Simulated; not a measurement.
# How settings change the result for amorphous Si0.8Ge0.2 (114 atoms), part 2 of 3

Aim: see how far forces, energy and pressure of amorphous Si0.8Ge0.2 (114 atoms) move when the settings change, and what each change costs. A setting counts as converged where the r.m.s. difference of forces stays under 1 % of the r.m.s. force.

Kohn-Sham DFT, PBE, PAW (set soft_2), plane waves.

The cell: 91 Si and 23 Ge. The quench rate of 50 K/ps is many orders above laboratory rates. The network of bonds at the start is that of the classical potential that made the cell. The Brillouin zone is sampled at Γ only, in a cell whose shortest periodic width is 13 Å.

So far. Step 3 (Cutoff 500 eV): Forces differ from the reference by 0.051 meV/Å r.m.s., 0.021 % of their size, well within a tolerance of 1 %; the energy by -0.32 meV/atom. Step 4 (JTH PAW set (1080 eV)): Forces differ from the reference by 5.0 meV/Å r.m.s., 2.0 % of their size. It took 3.3 min and 15 cycles; the reference's time can't be set against it, since the two runs asked for unlike analyses.

### Step 5. Cutoff 350 eV

A lower cutoff means fewer plane waves; the question is what that does to the forces. It goes from 420 to 350 eV.

This step: Kohn-Sham DFT, PBE, PAW (set soft_2), plane waves.

input.yaml reads:

```yaml
crystal:
  lattice:
    - [13.4349, 0.0, 0.0]
    - [0.0, 13.4349, 0.0]
    - [0.0, 0.0, 13.4349]
  atoms:
    [... the 114 atom lines of step 2 ...]
kpoints:
  mp_grid: { grid: [1, 1, 1] }
hamiltonian:
  xc: pbe
scf:
  occupations: { method: fermi_dirac, width: 0.05 }
output:
  forces: true
  stress: true
  populations: true
  dos:
    method: { smearing: { sigma: 0.15 } }
    de: 0.1
    projected: { site_lists: { Ge: [Ge], Si: [Si] } }
  eigenvalues: true
basis:
  ecutwfc: "350 eV"
```

Started as:

```console
> dft run input.yaml --threads 8 --pin off --max-ram 15872MiB --backend cpu --events-out ev --progress --plain --runs-dir out
```

Numbers of over 12 decimals in the logs are rounded to 6 here.

The program printed:

```text
Warning: basis.ecutwfc = 350 eV is below the records' recommended 420 eV, and the density's cutoff is lower with it unless basis.ecutrho_ratio is high enough to keep the records' density cutoff: compare with a run at a higher cutoff
[...]
Crystal: 114 atoms, lattice volume = 2424.953 Å³
Basis set: ecut = 350 eV, 36137 PW (Γ), exchange–correlation on 180×180×180 points (8 copies of the dense FFT grid, shifted against one another)
Bands: 457, of which v1, the nominal top of the filled ones, is band 343 counted from 1 (342 counted from 0)
Symmetry: 1 space group operations
[...]
k-points: 1
[...]
SCF iter   1: F=—  HF=-156609.086088 eV  |F-HF|=—  |Δ(HF+E_count)|=         —  Δρ=3.35e-3  dr2=9.43e-1  ethr=1.77e-3  ⟨swp⟩=6.0  Hψ=1916  notcnv=0  defer=32
[...]
SCF iter  11: F=—  HF=-156608.960441 eV  |F-HF|=—  |Δ(HF+E_count)|=   2.45e-7  Δρ=1.10e-6  dr2=1.21e-7  ethr=9.36e-11  ⟨swp⟩=2.0  Hψ=712  notcnv=0  defer=75
SCF iter  12: F=-156608.960441 eV  HF=-156608.960441 eV  |F-HF|=3.17e-9  |Δ(HF+E_count)|=   5.51e-8  Δρ=4.16e-7  dr2=2.00e-8  ethr=1.46e-11  ⟨swp⟩=13.0  Hψ=2398  notcnv=0
SCF 1 converged in 12 iterations: F = -156608.960441 eV  dr2 = 2.00e-8
[...]
SCF converged after 12 iterations
Free energy (F): -156608.960441 eV
[...]
Internal energy: -156608.666564 eV  (E = F + TS)
E sigma→0 (E₀):  -156608.813503 eV
Entropy (-TS):   -0.293878 eV (-2.578 meV/atom)
Fermi energy:    6.502396 eV
[...]
Σ components = -156608.960441   (vs F -156608.960441, Δ=0.00e0)
--- Forces (eV/Å), atoms counted from 1 ---
  atom   1  Si    -0.01938642     0.05822401     0.27026234
  atom   2  Si    -0.35675022    -0.19929054     0.01799299
  atom   3  Si     0.14440933    -0.15500573    -0.39595124
  atom   4  Si    -0.23873349     0.21114946    -0.26066962
[...]
atom 114  Ge     0.11264179     0.34017388     0.17608792
  max |Σ_I F_I| component: 3.17e-5 eV/Å
--- Stress (GPa, compression-positive) ---
       -1.652138      -1.580222      -0.848326
       -1.580222      -1.647609       0.767014
       -0.848326       0.767014      -2.438004
  P = ⅓ Tr σ = -1.9126 GPa (-19.126 kbar)
--- Band table (eV) ---
[...]
--- Löwdin populations: 114 sites ---
  site symbol       q [e]
     0     Si      3.9170
     1     Si      3.9361
     2     Si      3.9437
[...]
113     Ge     14.0641
  spilling = 0.007102 (of n_electrons = 686.000000)
```

It took 24 s on 8 threads of Arm Neoverse V1, shared host; peak memory 2.6 GiB; 3.1 min of CPU time.

The program notes that the cutoff lies under the one recommended for these potentials.

Forces differ from the reference by 0.89 meV/Å r.m.s., 0.37 % of their size, within a tolerance of 1 %; the energy by +4.5 meV/atom and the pressure by +0.029 GPa.

### Step 6. Support functions low

The cell is solved in localised support functions.

This step: Kohn-Sham DFT, PBE, PAW (set soft_2), localised support functions (low).

input.yaml, the sections that differ from step 5:

```yaml
scf:
  occupations: { method: fermi_dirac, width: 0.05 }
  eigensolver: { kind: { support_functions: { accuracy: low } } }
  max_iter: 150
output:
  forces: true
  stress: true
  populations: true
  dos:
    method: { smearing: { sigma: 0.1 } }
    de: 0.1
    projected: { site_lists: { Ge: [Ge], Si: [Si] } }
  eigenvalues: true
# crystal, kpoints, hamiltonian: as in step 5
# basis: removed
```

The program printed:

```text
Warning: scf.eigensolver.kind.support_functions: disabling space-group detection — the functions' gradient is summed over unrotated k-points, so no spatial operation reduces the k-mesh or symmetrises the density; time reversal is kept, so that k and −k are solved as one point where they differ and the mesh holds both, and exact exchange and, on two spinor components, a DFT+U term hold to it where the run has them: [...]
settings of this run that can trade accuracy for cost: scf.eigensolver.kind.support_functions; scf.eigensolver.kind.support_functions.accuracy: low [...]
[...]
Crystal: 114 atoms, lattice volume = 2424.953 Å³
Basis set: ecut = 420 eV, 47401 PW (Γ), exchange–correlation on 180×180×180 points (8 copies of the dense FFT grid, shifted against one another)
Bands: 412, of which v1, the nominal top of the filled ones, is band 343 counted from 1 (342 counted from 0)
Symmetry: 1 space group operations
k-points: 1
[...]
SCF iter   1: F=—  HF=-156587.563498 eV  |F-HF|=—  |Δ(HF+E_count)|=         —  Δρ=3.21e-2  dr2=4.30e1  ethr=1.00e-1
[...]
SCF iter  12: F=—  HF=-156609.479657 eV  |F-HF|=—  |Δ(HF+E_count)|=   2.14e-3  Δρ=2.67e-5  dr2=1.18e-5  ethr=8.34e-9  κ⁻¹=2.1e-5(r=7)
SCF iter  13: F=-156609.481499 eV  HF=-156609.481508 eV  |F-HF|=9.53e-6  |Δ(HF+E_count)|=   1.85e-3  Δρ=1.31e-5  dr2=3.39e-6  ethr=1.72e-9
SCF 1 converged in 13 iterations: F = -156609.523243 eV  dr2 = 3.39e-6
[...]
output.dos: on the support functions the solved levels are converged up to 1.863 eV from the Fermi level, so that the curves end at 1.306 eV, below the run's highest bands: a larger scf.n_extra_bands or scf.max_iter (beside forces or a stress its default or more) can extend them
SCF converged after 13 iterations
Stability not checked: this state was not tested for a lower state beside it, because the mixer in use, unlike msr1, does not test its closes by its own steps (another_mixer; see scf.mixing.algorithm and scf.lower_state_search)
Free energy (F): -156609.523243 eV
[...]
Internal energy: -156609.230023 eV  (E = F + TS)
E sigma→0 (E₀):  -156609.376633 eV
Entropy (-TS):   -0.293220 eV (-2.572 meV/atom)
Fermi energy:    6.501863 eV
[...]
Σ components = -156609.523243   (vs F -156609.523243, Δ=0.00e0)
--- Forces (eV/Å), atoms counted from 1 ---
  atom   1  Si    -0.01859637     0.05863048     0.27078575
  atom   2  Si    -0.35760043    -0.19917246     0.01888387
  atom   3  Si     0.14479720    -0.15530992    -0.39735021
  atom   4  Si    -0.23893585     0.21054132    -0.26072953
[...]
atom 114  Ge     0.11423158     0.34026901     0.17848480
  max |Σ_I F_I| component: 1.62e-3 eV/Å
--- Stress (GPa, compression-positive) ---
       -1.675299      -1.582653      -0.848804
       -1.582653      -1.672695       0.768220
       -0.848804       0.768220      -2.461713
  P = ⅓ Tr σ = -1.9366 GPa (-19.366 kbar)
--- Band table (eV) ---
[...]
--- Löwdin populations: 114 sites ---
  site symbol       q [e]
     0     Si      3.9172
     1     Si      3.9362
     2     Si      3.9436
[...]
113     Ge     14.0637
  spilling = 0.007109 (of n_electrons = 686.000000)
[...]
```

Run time: 84 s. Hardware: 8 threads; peak memory 3.3 GiB; 11 min of CPU time.

The program notes that the band table was not solved further than the SCF left it and it switched symmetry off.

Keys that differ from the reference: support_functions.accuracy = "low" and scf.max_iter = 150.

Forces differ from the reference by 0.27 meV/Å r.m.s., 0.11 % of their size, well within a tolerance of 1 %; the energy by -0.48 meV/atom. It took 84 s and 13 cycles; the reference's time can't be set against it, since the two runs asked for unlike analyses.

### Step 7. Functional r2SCAN (500 eV)

The meta-GGA r2SCAN uses the kinetic energy density as well as the density and its gradient. Besides, the cutoff goes from 420 to 500 eV.

This step: Kohn-Sham DFT, r2SCAN, PAW (set soft_2), plane waves.

input.yaml, the sections that differ from step 6:

```yaml
hamiltonian:
  xc: r2scan
scf:
  occupations: { method: fermi_dirac, width: 0.05 }
output:
  forces: true
  stress: true
  populations: true
  dos:
    method: { smearing: { sigma: 0.08 } }
    de: 0.1
    projected: { site_lists: { Ge: [Ge], Si: [Si] } }
  eigenvalues: true
# crystal, kpoints: as in step 6
```

The program printed:

```text
[...]
Crystal: 114 atoms, lattice volume = 2424.953 Å³
Basis set: ecut = 500 eV, 61565 PW (Γ), exchange–correlation on 400×400×400 points (64 copies of the dense FFT grid, shifted against one another)
Bands: 457, of which v1, the nominal top of the filled ones, is band 343 counted from 1 (342 counted from 0)
Symmetry: 1 space group operations
[...]
k-points: 1
[...]
SCF iter   1: F=—  HF=-157080.911789 eV  |F-HF|=—  |Δ(HF+E_count)|=         —  Δρ=5.95e-3  dr2=1.82e0  dr2_τ=4.26e-1  ethr=1.77e-3  ⟨swp⟩=6.0  Hψ=1923  notcnv=0  defer=36
[...]
SCF iter  10: F=—  HF=-157081.485948 eV  |F-HF|=—  |Δ(HF+E_count)|=   1.70e-7  Δρ=1.94e-6  dr2=4.74e-7  dr2_τ=9.50e-10  ethr=5.56e-10  ⟨swp⟩=3.0  Hψ=754  notcnv=0  defer=80
SCF iter  11: F=-157081.485948 eV  HF=-157081.485948 eV  |F-HF|=6.79e-8  |Δ(HF+E_count)|=   5.38e-8  Δρ=1.01e-6  dr2=7.08e-8  dr2_τ=2.56e-10  ethr=1.46e-11  ⟨swp⟩=13.0  Hψ=2551  notcnv=0
SCF 1 converged in 11 iterations: F = -157081.485948 eV  dr2 = 7.08e-8
[...]
SCF converged after 11 iterations
Free energy (F): -157081.485948 eV
[...]
Internal energy: -157081.206509 eV  (E = F + TS)
E sigma→0 (E₀):  -157081.346229 eV
Entropy (-TS):   -0.279439 eV (-2.451 meV/atom)
Fermi energy:    6.490814 eV
[...]
Σ components = -157081.485948   (vs F -157081.485948, Δ=0.00e0)
--- Forces (eV/Å), atoms counted from 1 ---
  atom   1  Si    -0.11304128     0.07586130     0.23998096
  atom   2  Si    -0.39232289    -0.27389916     0.09201280
  atom   3  Si     0.18948034    -0.02831279    -0.56939250
  atom   4  Si    -0.16203123     0.08047768    -0.17515879
[...]
atom 114  Ge     0.25914171     0.41462208     0.34045291
  max |Σ_I F_I| component: 5.51e-5 eV/Å
--- Stress (GPa, compression-positive) ---
       -3.132763      -1.840431      -0.964193
       -1.840431      -3.208827       0.888551
       -0.964193       0.888551      -4.045567
  P = ⅓ Tr σ = -3.4624 GPa (-34.624 kbar)
--- Band table (eV) ---
[...]
--- Löwdin populations: 114 sites ---
  site symbol       q [e]
     0     Si      3.9029
     1     Si      3.9277
     2     Si      3.9402
[...]
113     Ge     14.0803
  spilling = 0.007391 (of n_electrons = 686.000000)
```

Run time: 67 s. Hardware: 8 threads; peak memory 6.7 GiB; 8.6 min of CPU time.

Forces differ from the reference by 77 meV/Å r.m.s., 32 % of their size; the pressure by -1.5 GPa. It took 67 s and 11 cycles; the reference's time can't be set against it, since the two runs asked for unlike analyses.

### Step 8. Dispersion D3(BJ)+ATM

Semilocal functionals miss long-range dispersion, so a term for it is added. Such a term doesn't depend on the density, so the levels stay.

This step: Kohn-Sham DFT, PBE+D3(BJ) with three-body term, PAW (set soft_2), plane waves.

input.yaml: that of step 7 with these lines changed.

```diff
@@ -10,3 +10,4 @@
 hamiltonian:
-  xc: r2scan
+  xc: pbe
+  dispersion: d3bjatm
 scf:
```

The program printed:

```text
[...]
Crystal: 114 atoms, lattice volume = 2424.953 Å³
Basis set: ecut = 420 eV, 47401 PW (Γ), exchange–correlation on 180×180×180 points (8 copies of the dense FFT grid, shifted against one another)
Bands: 457, of which v1, the nominal top of the filled ones, is band 343 counted from 1 (342 counted from 0)
Symmetry: 1 space group operations
[...]
k-points: 1
[...]
SCF iter   1: F=—  HF=-156642.130743 eV  |F-HF|=—  |Δ(HF+E_count)|=         —  Δρ=3.32e-3  dr2=9.45e-1  ethr=1.77e-3  ⟨swp⟩=6.0  Hψ=1919  notcnv=0  defer=33
[...]
SCF iter  11: F=—  HF=-156642.000581 eV  |F-HF|=—  |Δ(HF+E_count)|=   3.49e-7  Δρ=1.33e-6  dr2=1.21e-7  ethr=1.17e-10  ⟨swp⟩=2.0  Hψ=712  notcnv=0  defer=75
SCF iter  12: F=-156642.000581 eV  HF=-156642.000581 eV  |F-HF|=4.73e-8  |Δ(HF+E_count)|=   4.01e-8  Δρ=9.17e-7  dr2=4.35e-8  ethr=1.46e-11  ⟨swp⟩=13.0  Hψ=2420  notcnv=0
WARN: dispersion: an atom stands within reach of a switch of its C6 between two reference coordination numbers of its element: through that C6 alone, e_disp changes by 0.025 eV or more while the distances to its neighbours run over a stretch of 0.05 Å that contains this geometry (sites counted from 0 in the run's list of atoms or, [...]
SCF 1 converged in 12 iterations: F = -156642.000581 eV  dr2 = 4.35e-8
[...]
SCF converged after 12 iterations
Free energy (F): -156642.000581 eV
[...]
Internal energy: -156641.706682 eV  (E = F + TS)
E sigma→0 (E₀):  -156641.853631 eV
Entropy (-TS):   -0.293900 eV (-2.578 meV/atom)
Fermi energy:    6.501616 eV
[...]
Σ components = -156642.000581   (vs F -156642.000581, Δ=0.00e0)
--- Forces (eV/Å), atoms counted from 1 ---
  atom   1  Si    -0.04171377     0.04099335     0.25874609
  atom   2  Si    -0.32059943    -0.20359539     0.05802518
  atom   3  Si     0.19967853    -0.16126304    -0.52415218
  atom   4  Si    -0.21641520     0.22118437    -0.25585364
[...]
atom 114  Ge     0.10236152     0.35205278     0.17725500
  max |Σ_I F_I| component: 4.50e-5 eV/Å
--- Stress (GPa, compression-positive) ---
       -3.454685      -1.561082      -0.860213
       -1.561082      -3.460282       0.751599
       -0.860213       0.751599      -4.154872
  P = ⅓ Tr σ = -3.6899 GPa (-36.899 kbar)
--- Band table (eV) ---
[...]
--- Löwdin populations: 114 sites ---
  site symbol       q [e]
     0     Si      3.9171
     1     Si      3.9361
     2     Si      3.9436
[...]
113     Ge     14.0639
  spilling = 0.007107 (of n_electrons = 686.000000)
```

Elapsed: 31 s, on 8 threads; peak memory 3.2 GiB; 3.9 min of CPU time.

The program notes that the dispersion model switches parameters near this geometry.

Forces differ from the reference by 33 meV/Å r.m.s., 14 % of their size; the pressure by -1.7 GPa. The program warns that the dispersion model switches parameters near this geometry, so part of the change in forces and pressure may be an artefact.

### Step 9. All settings compared

Differences are against the plane-wave reference (Kohn-Sham DFT, PBE, PAW (set soft_2), plane waves), whose r.m.s. force component is 0.244 eV/Å. Energies are set beside the reference only for runs with its functional, potentials and electron count. The program adds a Pulay correction for the finite basis to its stress, so pressure follows the cutoff otherwise than in a code without one. Times are for 8 threads of Arm Neoverse V1, shared host. The reference's time includes ELF and grids, which some other runs skip.

| run | Δ force, r.m.s. (meV/Å) | share of r.m.s. force (%) | Δ energy (meV/atom) | Δ pressure (GPa) | cycles | time | host memory (GiB) |
| --- | --- | --- | --- | --- | --- | --- | --- |
| reference | - | - | - | - | 12 | 33 s | 3.2 |
| cutoff 500 eV | 0.051 | 0.0209 | -0.317 | -4.0e-4 | 12 | 39 s | 4.0 |
| JTH PAW set (1080 eV) | 4.97 | 2.04 | - | -0.0065 | 15 | 3.3 min | 14 |
| cutoff 350 eV | 0.893 | 0.367 | 4.46 | 0.029 | 12 | 24 s | 2.6 |
| support functions low | 0.27 | 0.111 | -0.476 | 0.005 | 13 | 84 s | 3.3 |
| functional r2SCAN (500 eV) | 76.8 | 31.5 | - | -1.52 | 11 | 67 s | 6.7 |
| dispersion D3(BJ)+ATM ‡ | 33.2 | 13.6 | - | -1.75 | 12 | 31 s | 3.2 |

‡ The program warns that the dispersion model switches parameters near this geometry, so part of these differences may be an artefact.

(Part 2 of 3 ends here.)

[Logs are printed without paths, hosts, clocks, repeated set-up lines and the standing remarks that a program may print on its own settings, such as how far it seeks lower states.]

[Hosts, paths, dates, database ids (printed as entryN), source tags and the programs' standing remarks are cut or masked in the printed files.]
